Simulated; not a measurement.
# Stack of 1T-SnO2 under 2H-NbOSe, unshifted in a perpendicular field, part 2 of 4

What dipole does a perpendicular field induce in the stack of 1T-SnO2 under 2H-NbOSe, unshifted? A positive field points along +c.

Plane-wave DFT, PBE-D4, built-in PAW.

So far. Step 2 (Relaxation): The lattice constant a goes from 3.215 to 3.206 Å.

### Step 3. Single point, field 0

A sawtooth potential applies the field, turning back in the middle of the vacuum. With the dipole correction the typed value is the field outside the slab. The induced dipole is small, so the SCF threshold is tight.

The cell differs from the one that the last finished run ended in (c 46.648 → 26.223 Å).

input.yaml reads:

```yaml
crystal:
  lattice:
    - [3.2062135264, 0.0, 0.0]
    - [-1.6031067632, 2.7766623638, 0.0]
    - [0.0, 0.0, 26.2225234058]
  atoms:
    - { symbol: O, position: [0.6666666667, 0.3333333333, 0.3432163969] }
    - { symbol: Sn, position: [0.0, 0.0, 0.38196705] }
    - { symbol: O, position: [0.3333333333, 0.6666666667, 0.4209429196] }
    - { symbol: Se, position: [0.3333333333, 0.6666666667, 0.5490072193] }
    - { symbol: Nb, position: [0.0, 0.0, 0.6186118661], spin: 0.25 }
    - { symbol: O, position: [0.3333333333, 0.6666666667, 0.6567836031], spin: 0.08 }
magnetization:
  spin_polarized: true
kpoints:
  mp_grid: { grid: [18, 18, 1] }
  band_path:
    path: [[0, 0, 0], [0.5, 0, 0], [0.33333333, 0.33333333, 0], [0, 0, 0]]
    npoints: 16
hamiltonian:
  xc: pbe
  dispersion: d4
scf:
  occupations: { method: fermi_dirac, width: 0.02585 }
  convergence: { dr2_threshold: 1.0e-10 }
efield:
  axis: 3
  dipole_correction: true
  ramp_position: 0.97
  ramp_width: 0.06
  amplitude: 0
output:
  dos: { projected: true, e_range: [-6, 5] }
  bader: true
  write_potential: true
  write_density: true
  volumetric_format: npy
  elf: true
```

Started as:

```sh
dft run input.yaml --threads 4 --pin off --max-ram 6144MiB --backend cpu --events-out ev --progress --plain --runs-dir out
```

Numbers of over 12 decimals in the logs are rounded to 6 here.

The program printed:

```text
[...]
Crystal: 6 atoms, lattice volume = 233.448 Å³
Basis set: ecut = 420 eV, 4623 PW (Γ)
Bands: 37, of which v1, the nominal top of the filled ones, is band 31 counted from 1 (30 counted from 0)
Symmetry: 6 space group operations
k-points: 37 of 324 (time reversal used)
[...]
Starting moments: Σ|m| = 0.33 μB on 2 of 6 sites
[...]
SCF iter   1: F=—  HF=-17751.578610 eV  |F-HF|=—  |Δ(HF+E_count)|=         —  Δρ=3.85e-2 (↑3.83e-2 ↓3.85e-2)  dr2=1.72e1  dr2_m=1.19e-2  M=0.539 μB ∫|m|=0.540 μB  β_m=0.47  ethr=3.10e-3  p=-0.000 e·Å  D=-3.73e-7 V/Å  ΔV_dip=0.00 eV  dr2_dipole=9.33e-1  V_vac-E_F(+/−)=6.09/6.09 eV  ⟨swp⟩=9.1  Hψ=13362  notcnv=0
[...]
efield: sawtooth ramp at fractional position 0.9700 (set: `efield.ramp_position`, or a place that a band, a saddle search or an elastic batch's reference lends), width 0.0600; the density the first Hamiltonian is built on has a dipole p = -0.000 e·Å; the dipole correction subtracts the counter field D = -3.73e-7 V/Å, which shifts the + side's vacuum level by +0.00 eV against the − side's; the planar-averaged density in the ramp window peaks in size at 5.4e-6 e/Å³
[...]
SCF iter   2: F=—  HF=-17749.756240 eV  |F-HF|=—  |Δ(HF+E_count)|=    1.82e0  Δρ=1.71e-2 (↑1.64e-2 ↓1.71e-2)  dr2=3.53e0  dr2_m=6.22e-3  M=0.582 μB ∫|m|=0.585 μB  β_m=0.40  ethr=3.10e-3  p=0.014 e·Å  D=1.12e-2 V/Å  ΔV_dip=-0.29 eV  dr2_dipole=1.90e-1  V_vac-E_F(+/−)=5.63/5.92 eV  ⟨swp⟩=3.2  Hψ=5727  notcnv=0  defer=119
density mixer auto → msr1: a metal under ldos (density of states about μ 0.53 of a free-electron gas's, 18 screened modes)
SCF iter   3: F=—  HF=-17750.325342 eV  |F-HF|=—  |Δ(HF+E_count)|=   5.69e-1  Δρ=7.61e-3 (↑6.93e-3 ↓7.61e-3)  dr2=3.41e-1  dr2_m=1.99e-3  M=0.606 μB ∫|m|=0.613 μB  β_m=0.53  ethr=3.10e-3  p=0.026 e·Å  D=2.02e-2 V/Å  ΔV_dip=-0.53 eV  dr2_dipole=1.76e-3  V_vac-E_F(+/−)=5.23/5.76 eV  ⟨swp⟩=2.9  Hψ=5051  notcnv=0  defer=124
[...]
SCF iter  16: F=-17750.538168 eV  HF=-17750.538168 eV  |F-HF|=5.82e-11  |Δ(HF+E_count)|=  2.55e-10  Δρ=4.26e-8 (↑3.86e-8 ↓4.26e-8)  dr2=1.76e-11  dr2_m=4.34e-13  M=0.677 μB ∫|m|=0.692 μB  ethr=1.00e-12  p=0.001 e·Å  D=8.27e-4 V/Å  ΔV_dip=-0.02 eV  dr2_dipole=9.14e-13  V_vac-E_F(+/−)=5.48/5.50 eV  ⟨swp⟩=13.5  Hψ=9873  notcnv=0
SCF 1 converged in 16 iterations: F = -17750.538168 eV  dr2 = 1.76e-11
[...]
NSCF: frozen V_eff on 49 k-points
efield: sawtooth ramp at fractional position 0.9700 (kept from the solve that this one continues, or follows in the run), width 0.0600; the density the first Hamiltonian is built on has a dipole p = 0.001 e·Å; the dipole correction subtracts the counter field D = 8.27e-4 V/Å, which shifts the + side's vacuum level by -0.02 eV against the − side's; the planar-averaged density in the ramp window peaks in size at 5.2e-6 e/Å³
SCF converged after 16 iterations
Magnetization: 0.6768 μB (30.8384 up, 30.1616 down)
Absolute magnetization: 0.6921 μB (∫|ρ↑−ρ↓|, with the PAW one-centre terms)
[...]
Per-site moments (μB) at R_I (Å): [(0.000235481, 0.871063), (0.000195478, 0.871063), (0.000233945, 0.872238), (0.00138829, 1.072341), (0.249246, 0.868067), (0.081252, 0.868067)]
Free energy (F): -17750.538168 eV
[...]
Internal energy: -17750.531419 eV  (E = F + TS)
E sigma→0 (E₀):  -17750.534793 eV
Entropy (-TS):   -0.006749 eV (-1.125 meV/atom)
Fermi energy:    0.872664 eV
Dipole field:    D = 0.000828 V/Å  (p = 0.001069 e·Å, saw-weighted, corrected)
Work function:   Φ+ = 5.4814 eV   Φ− = 5.5032 eV
Levels:          The Fermi level and band energies are counted from a zero that moves with the ramp; work functions are not
[...]
--- Band table (eV; the first three rows and the last of 74) ---
  k-point 0 ↑: bands = [... 27 lower, -1.8503, -0.0314, -0.0314, 0.7414, 1.7417, 3.8073, 3.8374, 3.8374, ... 2 higher]
  k-point 1 ↑: bands = [... 27 lower, -1.8086, -0.1712, -0.0739, 0.8975, 1.7056, 3.7054, 3.8543, 3.8891, ... 2 higher]
  k-point 2 ↑: bands = [... 27 lower, -1.7284, -0.5406, -0.1810, 1.2926, 1.5483, 3.4150, 3.8035, 3.8726, ... 2 higher]
  k-point 36 ↓: bands = [... 27 lower, -2.2551, -2.1758, -1.1130, 0.8897, 2.8016, 4.1725, 4.3483, 5.0509, ... 2 higher]
--- Bader charges: 6 sites ---
  site symbol  charge [e]  shift [e]    m [muB]
     0      O     -1.1845     0.0062     0.0004
     1     Sn      2.3588     0.0122     0.0005
     2      O     -1.1930     0.0060     0.0003
     3     Se     -0.5961     0.0006     0.0373
     4     Nb      1.7619     0.0004     0.5079
     5      O     -1.1471     0.0002     0.1302
  estimated error of the sums over rays = 6.6e-4 e
```

It took 51 s on 4 threads of Arm Neoverse V1, shared host; peak memory 1 GiB; 3.3 min of CPU time.

Numbers from this step:

| Property | Result |
| --- | --- |
| energy at zero smearing | -17750.5348 eV |
| total moment | 0.6768 μB |
| site moments | 2.35e-4, 1.95e-4, 2.34e-4, 0.001388, 0.2492, 0.08125 μB |
| work function, upper face | 5.481 eV |
| work function, lower face | 5.503 eV |
| dipole along the normal | 0.001069 e·Å |
| step between the vacuum levels | -0.02177 eV |

Running mean over a fixed 2.8 Å (it still follows the layers) of the planar mean; the ramp of the sawtooth is left out. The electron's electrostatic potential energy less the Fermi level by z:

| z (Å) | electron's electrostatic potential energy less the Fermi level (eV) |
| --- | --- |
| 3.5 | 5.50 |
| 4.0 | 5.50 |
| 4.5 | 5.50 |
| 5.0 | 5.50 |
| 5.5 | 5.50 |
| 6.0 | 5.49 |
| 6.5 | 5.45 |
| 7.0 | 5.22 |
| 7.5 | 3.85 |
| 8.0 | 1.19 |
| 8.5 | -1.09 |
| 9.0 | -2.91 |
| 9.5 | -5.52 |
| 10.0 | -7.07 |
| 10.5 | -5.74 |
| 11.0 | -3.15 |
| 11.5 | -1.41 |
| 12.0 | 0.474 |
| 12.5 | 2.02 |
| 13.0 | 1.67 |
| 13.5 | 0.0209 |
| 14.0 | -1.74 |
| 14.5 | -4.43 |
| 15.0 | -8.21 |
| 15.5 | -10.5 |
| 16.0 | -11.2 |
| 16.5 | -10.4 |
| 17.0 | -8.56 |
| 17.5 | -4.85 |
| 18.0 | -0.509 |
| 18.5 | 2.79 |
| 19.0 | 4.79 |
| 19.5 | 5.38 |
| 20.0 | 5.46 |
| 20.5 | 5.48 |
| 21.0 | 5.48 |
| 21.5 | 5.48 |
| 22.0 | 5.48 |
| 22.5 | 5.48 |
| 23.0 | 5.48 |

The density of states has structure finer than the step of the table below, so its rows give means over 0.25 eV, whole bins alone (the curve runs from -6 to 1.99 eV). Peaks (eV: height): total -5.120: 9.04, -5.010: 9.08, -4.870: 12.3, -4.180: 9.03, -3.300: 11.2, -2.990: 13.2, -1.950: 10.3; up -5.890: 5.18, -5.120: 6.59, -5.010: 6.19, -3.300: 5.65, -2.990: 6.62, -2.030: 6.89, -0.460: 7.24; down -5.700: 5.74, -5.310: 4.81, -4.870: 9.77, -3.300: 5.55, -2.990: 6.54, -1.950: 9.28, 0.040: 8.44.

The density of states by energy, zero at the Fermi level; means over each step; values in states/eV a cell:

| energy (eV) | total | up | down |
| --- | --- | --- | --- |
| -5.75 | 6.21 | 2.18 | 4.02 |
| -5.50 | 4.40 | 2.70 | 1.70 |
| -5.25 | 5.71 | 2.77 | 2.94 |
| -5.00 | 6.84 | 3.74 | 3.10 |
| -4.75 | 4.90 | 1.65 | 3.26 |
| -4.50 | 3.04 | 1.36 | 1.68 |
| -4.25 | 5.55 | 2.95 | 2.60 |
| -4.00 | 3.27 | 1.50 | 1.77 |
| -3.75 | 1.45 | 0.753 | 0.699 |
| -3.50 | 4.90 | 2.38 | 2.52 |
| -3.25 | 6.48 | 3.16 | 3.32 |
| -3.00 | 6.26 | 3.07 | 3.19 |
| -2.75 | 1.23 | 0.725 | 0.504 |
| -2.50 | 1.61 | 0.713 | 0.900 |
| -2.25 | 2.13 | 1.33 | 0.797 |
| -2.00 | 5.63 | 2.46 | 3.17 |
| -1.75 | 1.44 | 0.674 | 0.768 |
| -1.50 | 1.75 | 1.03 | 0.722 |
| -1.25 | 1.92 | 0.836 | 1.08 |
| -1.00 | 0.837 | 0.332 | 0.505 |
| -0.75 | 0.253 | 0 | 0.253 |
| -0.50 | 2.88 | 2.88 | 0 |
| -0.25 | 0.516 | 0.516 | 1.4e-4 |
| 0.00 | 3.07 | 0.319 | 2.75 |
| 0.25 | 1.13 | 0.324 | 0.803 |
| 0.50 | 0.533 | 0.159 | 0.374 |
| 0.75 | 0.617 | 0.339 | 0.278 |
| 1.00 | 0.404 | 0.133 | 0.270 |
| 1.25 | 0.466 | 0.140 | 0.326 |
| 1.50 | 0.512 | 0.347 | 0.165 |
| 1.75 | 0.950 | 0.756 | 0.194 |

Projected DOS per atom over height of the atomic layer and energy from the Fermi level. Layers: O Sn O Se Nb O from below.

Values in states/eV, 22 rows by 6 columns, each cell a mean:
```
0.10 0.18 0.10 0.13 0.65 0.04
0.08 0.14 0.08 0.02 0.15 0.02
0.06 0.11 0.06 0.02 0.14 0.06
0.05 0.09 0.05 0.02 0.19 0.09
0.05 0.09 0.05 0.04 0.40 0.14
0.03 0.05 0.03 0.16 1.63 0.36
0.00 0.00 0.00 0.19 1.27 0.34
0.00 0.00 0.00 0.11 0.35 0.06
0.00 0.00 0.00 0.53 0.59 0.03
0.00 0.00 0.00 1.07 0.70 0.09
0.02 0.00 0.07 1.56 0.61 0.36
0.06 0.01 0.15 2.03 0.57 0.60
0.10 0.00 0.11 0.82 0.25 0.23
1.82 0.03 1.47 0.54 0.18 0.15
2.73 0.08 2.70 0.61 0.17 0.21
0.83 0.04 0.82 0.49 0.11 0.23
1.13 0.15 1.13 0.63 0.12 0.76
0.98 0.17 1.03 0.41 0.19 1.14
0.63 0.16 0.67 0.53 0.70 1.95
0.55 0.17 0.56 0.74 1.20 2.56
0.70 0.26 0.73 0.84 1.00 1.51
0.82 0.36 0.86 0.48 1.41 2.33
```
Columns: height of the atomic layer (Å) from 9 to 17.2 (not evenly spaced); rows upwards: energy from the Fermi level (eV) from -5.96 to 1.96.

Projected DOS per atom, spin up over height of the atomic layer and energy from the Fermi level. Layers: O Sn O Se Nb O from below.

Ten even steps from '_' (0.00 states/eV) to '@' (1.43 states/eV), each cell a mean:
```
________==__
____________
____________
____________
____________
________..__
______..%%::
________..__
______....__
______--::__
______==::__
______%%::::
______::____
**__++..____
@@__@@::____
::__::..____
--__--::__::
--__--..__==
::__::....==
::__::::==@@
::__::--==**
::..--..==##
```
Columns: height of the atomic layer (Å) from 9 to 17.2 (not evenly spaced); rows upwards: energy from the Fermi level (eV) from -5.96 to 1.96.

Projected DOS per atom, spin down over height of the atomic layer and energy from the Fermi level. Layers: O Sn O Se Nb O from below.

Values in states/eV, 22 rows by 6 columns, each cell a mean:
```
0.05 0.09 0.05 0.01 0.07 0.00
0.04 0.07 0.04 0.00 0.03 0.01
0.03 0.05 0.03 0.01 0.13 0.06
0.03 0.05 0.03 0.01 0.11 0.04
0.02 0.04 0.02 0.02 0.29 0.08
0.01 0.03 0.01 0.14 1.46 0.30
0.00 0.00 0.00 0.00 0.00 0.00
0.00 0.00 0.00 0.08 0.12 0.01
0.00 0.00 0.00 0.36 0.33 0.02
0.00 0.00 0.00 0.51 0.28 0.05
0.01 0.00 0.04 0.94 0.32 0.25
0.02 0.00 0.06 0.84 0.21 0.25
0.05 0.00 0.06 0.42 0.12 0.12
0.91 0.02 0.74 0.27 0.08 0.08
1.37 0.04 1.36 0.30 0.08 0.11
0.41 0.02 0.41 0.24 0.05 0.13
0.57 0.07 0.57 0.34 0.07 0.46
0.49 0.08 0.51 0.15 0.09 0.53
0.33 0.09 0.35 0.33 0.48 1.31
0.26 0.08 0.26 0.39 0.57 1.14
0.36 0.13 0.37 0.36 0.41 0.63
0.41 0.18 0.43 0.32 0.79 1.32
```
Columns: height of the atomic layer (Å) from 9 to 17.2 (not evenly spaced); rows upwards: energy from the Fermi level (eV) from -5.96 to 1.96.

Deep bands are left out, so band numbers here count from the lowest band kept and differ from the log's. Electronic bands along the path, in eV, zero at the Fermi level; # counts the bands kept:

| point | up #11 | up #12 | up #13 | up #14 | down #11 | down #12 | down #13 | down #14 |
| --- | --- | --- | --- | --- | --- | --- | --- | --- |
| Γ | -0.90 | -0.90 | -0.13 | 0.87 | -0.68 | -0.68 | -0.12 | 1.37 |
| halfway | -2.16 | -1.32 | -0.25 | 1.78 | -2.10 | -1.15 | 0.25 | 1.79 |
| M | -2.03 | -1.29 | -0.52 | 2.07 | -1.95 | -1.21 | 0.01 | 2.45 |
| halfway | -2.64 | -2.04 | -0.39 | 1.77 | -2.52 | -1.95 | 0.16 | 2.19 |
| K | -3.05 | -2.07 | -0.58 | 1.50 | -3.05 | -1.99 | 0.02 | 1.93 |
| halfway | -2.34 | -1.71 | -0.32 | 2.02 | -2.24 | -1.58 | 0.18 | 2.18 |
| Γ | -0.90 | -0.90 | -0.13 | 0.87 | -0.68 | -0.68 | -0.12 | 1.37 |

Site moment by atom:

| atom | site moment (μB) |
| --- | --- |
| O1 | 0.000 |
| Sn2 | 0.000 |
| O3 | 0.000 |
| Se4 | 0.001 |
| Nb5 | 0.249 |
| O6 | 0.081 |

Spin density in the ca plane at fractional y = 0.667, with atoms of O and Se within 0.2 Å of it.

Values in units of 1e-2 e/Å³, 5 rows by 16 columns, each cell a mean:
```
 0.0  0.0  0.0  0.0  0.0  0.0  0.0  0.0  0.0  0.1  0.4  6.1  1.9  0.2  0.0  0.0
 0.0  0.0  0.0  0.0  0.0  0.0  0.0  0.0  0.0  0.1  0.4  4.1  1.2  0.2  0.0  0.0
 0.0  0.0  0.0  0.0  0.0  0.0  0.0  0.0 -0.1  0.0  0.0  0.6  4.1  1.1  0.0  0.0
 0.0  0.0  0.0  0.0  0.0  0.0  0.0  0.0 -0.1 -0.1 -0.2  0.2  7.2  1.8  0.0  0.0
 0.0  0.0  0.0  0.0  0.0  0.0  0.0  0.0  0.0  0.0  0.3  2.4  1.1  0.4  0.0  0.0
```
Columns run along c (16.0 Å, from fractional 0.18 to 0.79 of the cell), rows up along a (3.2 Å). Atoms in or near the plane, at fractional coordinates: O at (0.42, 0.33), Se at (0.55, 0.33), O at (0.66, 0.33).

Electrostatic potential energy in the ca plane at fractional y = 0.667, with atoms of O and Se within 0.2 Å of it. With pseudopotentials it is smooth inside the atoms' cores, unlike the true potential.

Ten even steps from '0' (-31 eV) to '9' (6 eV), each cell a mean:
```
99999999999876445789999999888764357899999999
99999999999876435789999999888763357899999999
99999999999987556789999998667776567899999999
99999999999988776448999984333677764589999999
99999999999998872004999963664478720049999999
99999999999998872003999963664478710049999999
99999999999988776237999974443678752389999999
99999999999987666789999997556776677899999999
```
Columns run along c (16.0 Å, from fractional 0.18 to 0.79 of the cell; values clipped at the 3rd and 97th percentile), rows up along a (3.2 Å). Atoms in or near the plane, at fractional coordinates: O at (0.42, 0.33), Se at (0.55, 0.33), O at (0.66, 0.33).

ELF in the ca plane at fractional y = 0.667, with atoms of O and Se within 0.2 Å of it. It is the smooth field of the valence electrons, not physical close to the nuclei.

Ten even steps from '0' (0.00) to '9' (0.88), each cell a mean:
```
01256532211100000123432234211000000000000000
01356632211100000122332134210000000000000000
00134421224541003677775212244420000000000000
00001111378885016998787413788852100000000000
00000002686797118994367415868974100000000000
00000002686797118994267415857984100000000000
00000111478985017997787413789863100000000000
00123321235652004788876212356531000000000000
```
Columns run along c (16.0 Å, from fractional 0.28 to 0.89 of the cell), rows up along a (3.2 Å). Atoms in or near the plane, at fractional coordinates: O at (0.42, 0.33), Se at (0.55, 0.33), O at (0.66, 0.33).

The work function of the upper face is 5.48 eV.

### Step 4. Single point, field 0.1 V/Å

Changes to input.yaml since step 3:

```diff
@@ -28,8 +28,6 @@
   dipole_correction: true
-  ramp_position: 0.97
-  ramp_width: 0.06
-  amplitude: 0
+  ramp_position: 0.9375
+  ramp_width: 0.1251
+  amplitude: 0.1
 output:
-  dos: { projected: true, e_range: [-6, 5] }
-  bader: true
   write_potential: true
@@ -37,2 +35 @@
   volumetric_format: npy
-  elf: true
```

The program printed:

```text
[...]
Crystal: 6 atoms, lattice volume = 233.448 Å³
Basis set: ecut = 420 eV, 4623 PW (Γ)
Bands: 37, of which v1, the nominal top of the filled ones, is band 31 counted from 1 (30 counted from 0)
Symmetry: 6 space group operations
k-points: 37 of 324 (time reversal used)
[...]
Starting moments: Σ|m| = 0.33 μB on 2 of 6 sites
[...]
k-point 1 ↑: bands = [... 27 lower, -1.8063, -0.1695, -0.0723, 0.8857, 1.7109, 3.7082, 3.8569, 3.8815, ... 2 higher]
  k-point 2 ↑: bands = [... 27 lower, -1.7259, -0.5388, -0.1796, 1.2830, 1.5513, 3.4176, 3.8059, 3.8820, ... 2 higher]
  k-point 36 ↓: bands = [... 27 lower, -2.2600, -2.1914, -1.1065, 0.8946, 2.8095, 4.1761, 4.3410, 5.0547, ... 2 higher]
[key lines of the parts left out:]
SCF converged after 16 iterations
Magnetization: 0.6826 μB (30.8413 up, 30.1587 down)
Free energy (F): -17750.540558 eV
Fermi energy:    0.878176 eV
Dipole field:    D = 0.036264 V/Å  (p = 0.046784 e·Å, saw-weighted, corrected)
```

Elapsed: 39 s, on 4 threads; peak memory 1 GiB.

The dipole is 0.0468 e·Å, 0.0457 e·Å from its value without field.

### Step 5. Atoms held, field -0.1 V/Å

Changes to input.yaml since step 4:

```diff
@@ -30,3 +30,3 @@
   ramp_width: 0.1251
-  amplitude: 0.1
+  amplitude: -0.1
 output:
```

The program printed:

```text
[...]
Crystal: 6 atoms, lattice volume = 233.448 Å³
Basis set: ecut = 420 eV, 4623 PW (Γ)
Bands: 37, of which v1, the nominal top of the filled ones, is band 31 counted from 1 (30 counted from 0)
Symmetry: 6 space group operations
k-points: 37 of 324 (time reversal used)
[...]
Starting moments: Σ|m| = 0.33 μB on 2 of 6 sites
[...]
k-point 1 ↑: bands = [... 27 lower, -1.8132, -0.1774, -0.0800, 0.9123, 1.6957, 3.6979, 3.8471, 3.8938, ... 2 higher]
  k-point 2 ↑: bands = [... 27 lower, -1.7333, -0.5469, -0.1869, 1.3042, 1.5421, 3.4080, 3.7967, 3.8577, ... 2 higher]
  k-point 36 ↓: bands = [... 27 lower, -2.2474, -2.1565, -1.1232, 0.8803, 2.7891, 4.1647, 4.3591, 5.0427, ... 2 higher]
[key lines of the parts left out:]
SCF converged after 16 iterations
Magnetization: 0.6709 μB (30.8355 up, 30.1645 down)
Free energy (F): -17750.540331 eV
Fermi energy:    0.862567 eV
Dipole field:    D = -0.034259 V/Å  (p = -0.044198 e·Å, saw-weighted, corrected)
```

It took 39 s on 4 threads; peak memory 1 GiB.

The dipole is -0.0442 e·Å, -0.0453 e·Å from its value without field.

### Step 6. Atoms held, field 0.2 V/Å

Changes to input.yaml since step 5:

```diff
@@ -30,3 +30,3 @@
   ramp_width: 0.1251
-  amplitude: -0.1
+  amplitude: 0.2
 output:
```

The program printed:

```text
[...]
Crystal: 6 atoms, lattice volume = 233.448 Å³
Basis set: ecut = 420 eV, 4623 PW (Γ)
Bands: 37, of which v1, the nominal top of the filled ones, is band 31 counted from 1 (30 counted from 0)
Symmetry: 6 space group operations
k-points: 37 of 324 (time reversal used)
[...]
Starting moments: Σ|m| = 0.33 μB on 2 of 6 sites
[...]
k-point 1 ↑: bands = [... 27 lower, -1.8051, -0.1696, -0.0726, 0.8746, 1.7144, 3.7091, 3.8578, 3.8718, ... 2 higher]
  k-point 2 ↑: bands = [... 27 lower, -1.7244, -0.5388, -0.1800, 1.2736, 1.5529, 3.4184, 3.8064, 3.8888, ... 2 higher]
  k-point 36 ↓: bands = [... 27 lower, -2.2644, -2.2062, -1.1015, 0.8977, 2.8156, 4.1779, 4.3344, 5.0566, ... 2 higher]
[key lines of the parts left out:]
SCF converged after 17 iterations
Magnetization: 0.6881 μB (30.8440 up, 30.1560 down)
Free energy (F): -17750.547530 eV
Fermi energy:    0.881846 eV
Dipole field:    D = 0.071823 V/Å  (p = 0.092660 e·Å, saw-weighted, corrected)
```

It took 40 s on 4 threads; peak memory 1 GiB; 2.6 min of CPU time.

The dipole is 0.0927 e·Å, 0.0916 e·Å from its value without field.

### Step 7. Single point, field -0.2 V/Å

Changes to input.yaml since step 6:

```diff
@@ -30,3 +30,3 @@
   ramp_width: 0.1251
-  amplitude: 0.2
+  amplitude: -0.2
 output:
```

The program printed:

```text
[...]
Crystal: 6 atoms, lattice volume = 233.448 Å³
Basis set: ecut = 420 eV, 4623 PW (Γ)
Bands: 37, of which v1, the nominal top of the filled ones, is band 31 counted from 1 (30 counted from 0)
Symmetry: 6 space group operations
k-points: 37 of 324 (time reversal used)
[...]
Starting moments: Σ|m| = 0.33 μB on 2 of 6 sites
[...]
k-point 1 ↑: bands = [... 27 lower, -1.8238, -0.1975, -0.1001, 0.9382, 1.6725, 3.6766, 3.8259, 3.8891, ... 2 higher]
  k-point 2 ↑: bands = [... 27 lower, -1.7445, -0.5668, -0.2068, 1.3221, 1.5274, 3.3878, 3.7760, 3.8279, ... 2 higher]
  k-point 36 ↓: bands = [... 27 lower, -2.2292, -2.1238, -1.1448, 0.8575, 2.7632, 4.1441, 4.3832, 5.0211, ... 2 higher]
[key lines of the parts left out:]
SCF converged after 16 iterations
Magnetization: 0.6663 μB (30.8332 up, 30.1668 down)
Free energy (F): -17750.546959 eV
Fermi energy:    0.838593 eV
Dipole field:    D = -0.068223 V/Å  (p = -0.088016 e·Å, saw-weighted, corrected)
```

Wall time 40 s (4 threads); peak memory 1 GiB; 2.6 min of CPU time.

The dipole is -0.0880 e·Å, -0.0891 e·Å from its value without field.

(Continued in part 3 of 4.)

[Logs are printed without paths, hosts, clocks, repeated set-up lines and the standing remarks that a program may print on its own settings, such as how far it seeks lower states.]

[Hosts, paths, dates, database ids (printed as entryN), source tags and the programs' standing remarks are cut or masked in the printed files.]

[Maps of the electrostatic potential energy from the program leave out the sawtooth potential of an applied field or a dipole correction, so their vacuum need not be flat; planar profiles and work functions include it.]
